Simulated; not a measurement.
# AgCl/CaS: band offsets and transmission through a thin layer, part 5 of 5

Is the second crystal in AgCl/CaS a barrier for electrons, for holes, or both? The lead is AgCl rock salt(001) and the layer set into it CaS rock salt(001), on a common net of side 3.967 Å (+0.0 % and -1.8 % against typed lattice constants near PBE's). Layer spacings come from each crystal relaxed along the normal on that net, and the joins take the mean spacing. The first steps treat the bulk crystals alone. LDA has lattice constants of its own, so the true strain differs.

unnamed code; LDA DFT, plane waves, PAW files (the session's first sound run).

So far. Step 14 (T(E) with relaxed joins, stack AgCl 7 / CaS 4, barrier …): At the listed wavevectors the lead's channels close after -0.31 eV and open again at +0.19 eV (grid energies). At +0.39 eV, 0.2 eV over the upper of these grid energies, the mean transmission is 0.0061, and at -0.51 eV it is 7.2e-6. In the worse lead the potential repeats within 4.3 meV, which the program lets pass. Step 15 (Band offsets on the relaxed joins): The valence offset is -0.95 eV.

### 16. A repeat with changed settings

This step: LDA DFT, plane waves, PAW files; ballistic transmission by layer matching, the first crystal as both leads; changed: output.transmission.temperature = 200.0, output.transmission.e_range = [-1, 1], output.transmission.de = 0.1 (unnamed code).

System of this step: AgCl (7) / CaS (1). The cell holds 16 atoms: 7 Cl, 7 Ag, 1 S and 1 Ca. Its edges and angles: a = 3.967 Å, b = 3.967 Å, c = 20.653 Å, α = 90.0°, β = 90.0°, γ = 90.0°. Regions: 0: AgCl, 14 atoms (7 Cl and 7 Ag); 1: CaS, 2 atoms (1 S and 1 Ca). The structure's axis is c.

This run repeats an earlier one, its twin (the barrier run, AgCl 7 / CaS 1), with three settings changed (output.transmission.e_range, output.transmission.de, output.transmission.temperature; files written aside). It is meant to test what the energy window and step decide and how the leads' temperature enters. Where the input is shown as a difference, that is against the step before, not the twin.

Contents of input.yaml:

```yaml
crystal:
  lattice:
    - [3.967, 0.0, 0.0]
    - [0.0, 3.967, 0.0]
    - [0.0, 0.0, 20.65286425]
  atoms:
    - { symbol: Cl, position: [0.0, 0.0, 0.0] }
    - { symbol: Ag, position: [0.5, 0.5, 0.0] }
    - { symbol: Cl, position: [0.5, 0.5, 0.1236591568] }
    - { symbol: Ag, position: [0.0, 0.0, 0.1236591568] }
    - { symbol: Cl, position: [0.0, 0.0, 0.2473183136] }
    - { symbol: Ag, position: [0.5, 0.5, 0.2473183136] }
    - { symbol: Cl, position: [0.5, 0.5, 0.3709774704] }
    - { symbol: Ag, position: [0.0, 0.0, 0.3709774704] }
    - { symbol: Cl, position: [0.0, 0.0, 0.4946366272] }
    - { symbol: Ag, position: [0.5, 0.5, 0.4946366272] }
    - { symbol: Cl, position: [0.5, 0.5, 0.618295784] }
    - { symbol: Ag, position: [0.0, 0.0, 0.618295784] }
    - { symbol: Cl, position: [0.0, 0.0, 0.7419549408] }
    - { symbol: Ag, position: [0.5, 0.5, 0.7419549408] }
    - { symbol: S, position: [0.5, 0.5, 0.8709774704] }
    - { symbol: Ca, position: [0.0, 0.0, 0.8709774704] }
kpoints:
  mp_grid: { grid: [6, 6, 1] }
scf:
  occupations: { method: fermi_dirac, width: 0.02585 }
  max_iter: 120
hamiltonian:
  xc: lda
output:
  eigenvalues: true
  transmission:
    leads: [[6, 8]]
    kpoints: [[0.0, 0.0], [0.0, 0.5]]
    e_range: [-1, 1]
    de: 0.1
    temperature: 200.0
  write_potential: true
  write_density: true
  volumetric_format: npy
```

Run with:

```
> dft run input.yaml --threads 8 --pin off --max-ram 20480MiB --backend cpu --events-out ev --progress --plain --runs-dir out
```

Numbers of over 12 decimals in the logs are rounded to 6 here.

The log of the run:

```text
[...]
Crystal: 16 atoms, lattice volume = 325.016 Å³
Basis set: ecut = 420 eV, 6381 PW (Γ)
Bands: 119, of which v1, the nominal top of the filled ones, is band 99 counted from 1 (98 counted from 0)
Symmetry: 16 space group operations
[...]
k-points: 10 of 36
[...]
SCF iter   1: F=—  HF=-62167.253528 eV  |F-HF|=—  |Δ(HF+E_count)|=         —  Δρ=1.14e-2  dr2=3.92e-1  ethr=1.77e-3  ⟨swp⟩=7.6  Hψ=4858  notcnv=0  defer=9
[...]
SCF iter   8: F=-62167.130545 eV  HF=-62167.130545 eV  |F-HF|=6.90e-9  |Δ(HF+E_count)|=   5.88e-9  Δρ=2.36e-6  dr2=1.96e-8  ethr=5.05e-11  ⟨swp⟩=9.9  Hψ=4327  notcnv=0
SCF 1 converged in 8 iterations: F = -62167.130545 eV  dr2 = 1.96e-8
[...]
transmission: 16 of 56 steps passed
transmission: 28 of 56 steps passed
transmission: 44 of 56 steps passed
transmission: 56 of 56 steps passed
SCF converged after 8 iterations
Free energy (F): -62167.130545 eV
[...]
Internal energy: -62167.130512 eV  (E = F + TS)
E sigma→0 (E₀):  -62167.130529 eV
Entropy (-TS):   -0.000033 eV (-0.002 meV/atom)
Fermi energy:    9.215913 eV
[...]
--- Band table (eV; the first three rows and the last of 10) ---
  k-point 0: bands = [... 95 lower, 6.9976, 7.2061, 8.2768, 8.2768, 9.3846, 10.5053, 10.7917, 10.9325, ... 16 higher]
  k-point 1: bands = [... 95 lower, 7.5979, 7.7371, 7.9051, 8.0684, 10.1368, 11.0187, 11.0709, 11.3436, ... 16 higher]
  k-point 2: bands = [... 95 lower, 7.8646, 8.0608, 8.2907, 8.7091, 11.6271, 11.7961, 12.0367, 12.3511, ... 16 higher]
  k-point 9: bands = [... 95 lower, 7.1668, 7.3361, 7.3361, 7.5670, 10.6142, 10.8226, 11.6847, 11.7170, ... 16 higher]
--- Transmission ---
  basis      : 137 plane waves across, 28 finite elements along
  points     : 2, as listed
[...]
channels       : 5.000000e-1 a spin
[...]
slowest decay  : 0.1898 /Å at (0.0000, 0.5000)
  junction   : crystal 0 to crystal 0, 8.24 to 26.34 Å
    transmission   : 1.262169e-2 a spin
[...]
```

It took 7.2 s on 8 threads of Arm Neoverse V1, shared host; peak memory 1.6 GiB; 49 s of CPU time.

This step gave:

```
free energy                      : -62167.1305 eV
Fermi energy                     : 9.216 eV
potential step in the lower lead : 0.4 meV
```

One spin. Table of transmission, mean over the listed wavevectors by energy, zero at the Fermi level:

```csv
energy (eV),"transmission, mean over the listed wavevectors"
-1.000,0.438
-0.900,0.387
-0.800,0.357
-0.700,0.314
-0.600,0.249
-0.500,0.138
-0.400,0
-0.300,0
-0.200,0
-0.100,0
0.000,0.0126
0.100,0.119
0.200,0.200
0.300,0.263
0.400,0.314
0.500,0.355
0.600,0.390
0.700,0.419
0.800,0.443
0.900,0.464
1.000,0.481
```

The mean transmission between -0.96 and +0.99 eV (each run's own grid, so a coarse step samples sharp features differently) is 0.245 against 0.244 in the twin: no change within 1 %, at 0.65 times the CPU time.

### 17. A repeat with changed settings

This step: LDA DFT, plane waves, PAW files; ballistic transmission by layer matching, the first crystal as both leads; changed: scf.eigensolver.kind = "davidson", scf.occupations.width = null, scf.occupations.method = "tetrahedron", hamiltonian.pseudopotentials = {"kind": "paw", "source": "jth"} (unnamed code).

This run repeats an earlier one, its twin (the barrier run, AgCl 7 / CaS 1), with five settings changed (scf.occupations.method, scf.occupations.width, scf.eigensolver.kind, hamiltonian.pseudopotentials.kind, hamiltonian.pseudopotentials.source; files written aside). It is meant to test how the run responds to these settings. Where the input is shown as a difference, that is against the step before, not the twin.

Edit input.yaml of step 16 so:

```diff
@@ -25,6 +25,8 @@
 scf:
-  occupations: { method: fermi_dirac, width: 0.02585 }
+  occupations: { method: tetrahedron }
   max_iter: 120
+  eigensolver: { kind: davidson }
 hamiltonian:
   xc: lda
+  pseudopotentials: { kind: paw, source: jth }
 output:
@@ -34,5 +36,4 @@
     kpoints: [[0.0, 0.0], [0.0, 0.5]]
-    e_range: [-1, 1]
-    de: 0.1
-    temperature: 200.0
+    e_range: [-1.71, 2.19]
+    de: 0.05
   write_potential: true
```

The log of the run:

```text
Warning: <dir> the checks of this Cl dataset prove no rule for summing its radial tables, as where they were carried onto another mesh than they were made on, and Gregory's rule is taken, under which a leading mesh point left out moves its sums only by what lay on the interval it spanned. That does not make them correct, and they differ from Quantum ESPRESSO's on this file; a re-export a fraction of a mesh step off can move them. hamiltonian.pseudopotentials.radial_quadrature: simpson_from_first_knot sums it by `pw.x`'s rule; on a PAW file no value gives `pw.x`'s numbers. What more to know: hamiltonian.pseudopotentials.radial_quadrature, in the input reference
Warning: <dir> the checks of this Ag dataset prove no rule for summing its radial tables, as where they were carried onto another mesh than they were made on, and Gregory's rule is taken, under which a leading mesh point left out moves its sums only by what lay on the interval it spanned. That does not make them correct, and they differ from Quantum ESPRESSO's on this file; a re-export a fraction of a mesh step off can move them. hamiltonian.pseudopotentials.radial_quadrature: simpson_from_first_knot sums it by `pw.x`'s rule; on a PAW file no value gives `pw.x`'s numbers. What more to know: hamiltonian.pseudopotentials.radial_quadrature, in the input reference
Warning: <dir> the checks of this S dataset prove no rule for summing its radial tables, as where they were carried onto another mesh than they were made on, and Gregory's rule is taken, under which a leading mesh point left out moves its sums only by what lay on the interval it spanned. That does not make them correct, and they differ from Quantum ESPRESSO's on this file; a re-export a fraction of a mesh step off can move them. hamiltonian.pseudopotentials.radial_quadrature: simpson_from_first_knot sums it by `pw.x`'s rule; on a PAW file no value gives `pw.x`'s numbers. What more to know: hamiltonian.pseudopotentials.radial_quadrature, in the input reference
Warning: <dir> the checks of this Ca dataset prove no rule for summing its radial tables, as where they were carried onto another mesh than they were made on, and Gregory's rule is taken, under which a leading mesh point left out moves its sums only by what lay on the interval it spanned. That does not make them correct, and they differ from Quantum ESPRESSO's on this file; a re-export a fraction of a mesh step off can move them. hamiltonian.pseudopotentials.radial_quadrature: simpson_from_first_knot sums it by `pw.x`'s rule; on a PAW file no value gives `pw.x`'s numbers. What more to know: hamiltonian.pseudopotentials.radial_quadrature, in the input reference
band count auto-derived: 88 (N_el = 142.0; filled up to band 71; 87 by the electrons, moments and atoms)
[...]
davidson cushion auto → on  (no smearing: the cushion is to keep the highest requested band from converging to the state above it; pin scf.eigensolver.cushion to override)
Crystal: 16 atoms, lattice volume = 325.016 Å³
Basis set: ecut = 1380 eV, 37597 PW (Γ)
Bands: 88, of which v1, the nominal top of the filled ones, is band 71 counted from 1 (70 counted from 0)
Symmetry: 16 space group operations
[...]
k-points: 10 of 36
[...]
SCF iter   1: F=—  HF=-42868.675211 eV  |F-HF|=—  |Δ(HF+E_count)|=         —  Δρ=1.19e-1  dr2=2.87e2  ethr=1.00e-1  ⟨swp⟩=5.1  Hψ=3558  notcnv=0
[...]
SCF iter  13: F=-42856.454567 eV  HF=-42856.454567 eV  |F-HF|=1.50e-8  |Δ(HF+E_count)|=   9.22e-9  Δρ=2.07e-6  dr2=1.67e-8  ethr=7.73e-11  ⟨swp⟩=4.5  Hψ=2789  notcnv=0
SCF 1 converged in 13 iterations: F = -42856.454567 eV  dr2 = 1.67e-8
[...]
transmission: 22 of 94 steps passed
transmission: 38 of 94 steps passed
[...]
transmission: 94 of 94 steps passed
SCF converged after 13 iterations
Stability not checked: this state was not tested for a lower state beside it, because cold or Methfessel-Paxton smearing, or corrected tetrahedra, fill the levels in a way that the test cannot read (fill_not_monotonic; see scf.lower_state_search)
Free energy (F): -42856.454567 eV
[...]
Internal energy: -42856.454567 eV  (E = F + TS)
E sigma→0 (E₀):  -42856.454567 eV
Fermi energy:    7.637787 eV
[...]
--- Band table (eV; the first three rows and the last of 10) ---
  k-point 0: bands = [... 67 lower, 5.6020, 5.8147, 6.8917, 6.8917, 7.9880, 9.1088, 9.3964, 9.5371, ... 13 higher]
  k-point 1: bands = [... 67 lower, 6.2064, 6.3481, 6.5145, 6.6829, 8.7406, 9.6229, 9.6747, 9.9471, ... 13 higher]
  k-point 2: bands = [... 67 lower, 6.4735, 6.6695, 6.8977, 7.3179, 10.2301, 10.4004, 10.6424, 10.9542, ... 13 higher]
  k-point 9: bands = [... 67 lower, 5.7717, 5.9494, 5.9494, 6.1763, 9.2165, 9.4244, 10.2898, 10.3198, ... 13 higher]
--- Transmission ---
  basis      : 441 plane waves across, 47 finite elements along
  points     : 2, as listed
[...]
channels       : 0.000000e0 a spin
[...]
slowest decay  : 0.0989 /Å at (0.0000, 0.0000)
  junction   : crystal 0 to crystal 0, 8.75 to 26.85 Å
    transmission   : 0.000000e0 a spin
[...]
```

The job ended after 3.2 min (8 threads; peak memory 5.5 GiB).

Numbers from this step:

```
free energy  : -42856.4546 eV
Fermi energy : 7.638 eV
```

One spin. Table of transmission, mean over the listed wavevectors by energy, zero at the Fermi level:

```csv
energy (eV),"transmission, mean over the listed wavevectors"
-1.610,0.493
-1.410,0.480
-1.210,0.463
-1.010,0.441
-0.960,0.629
-0.810,0.423
-0.610,0.353
-0.410,0.243
-0.210,0
-0.010,0
0.190,0.0241
0.390,0.205
0.590,0.316
0.790,0.391
0.990,0.444
1.190,0.482
1.390,0.499
1.590,0.496
1.790,0.504
1.990,0.505
```

The transmission at the Fermi level comes to 0. At the computed energies it stays below 0.01 from -0.21 to 0.14 eV.

### 18. Outcome

```
valence-band offset (barrier less lead)    : -0.405 eV
conduction-band offset (barrier less lead) : 1.17 eV
valence-band offset, relaxed joins         : -0.952 eV
conduction-band offset, relaxed joins      : 0.625 eV
```

In words: On joins as laid the valence offset is -0.41 eV and the conduction offset +1.17 eV. The second crystal's gap straddles the lead's (type I), so it is a barrier for electrons and for holes. The offsets join the lowest edges, whatever their valley, so carriers of one wavevector can meet a higher barrier. On relaxed joins the offsets are -0.95 and +0.63 eV, of the same type. A semilocal functional narrows gaps, and that error enters the offsets. The transmission is the mean over the listed wavevectors alone, without spin-orbit coupling.

[Logs are printed without paths, hosts, clocks, repeated set-up lines and the standing remarks that a program may print on its own settings, such as how far it seeks lower states.]

[Hosts, paths, dates, database ids (printed as entryN), source tags and the programs' standing remarks are cut or masked in the printed files.]
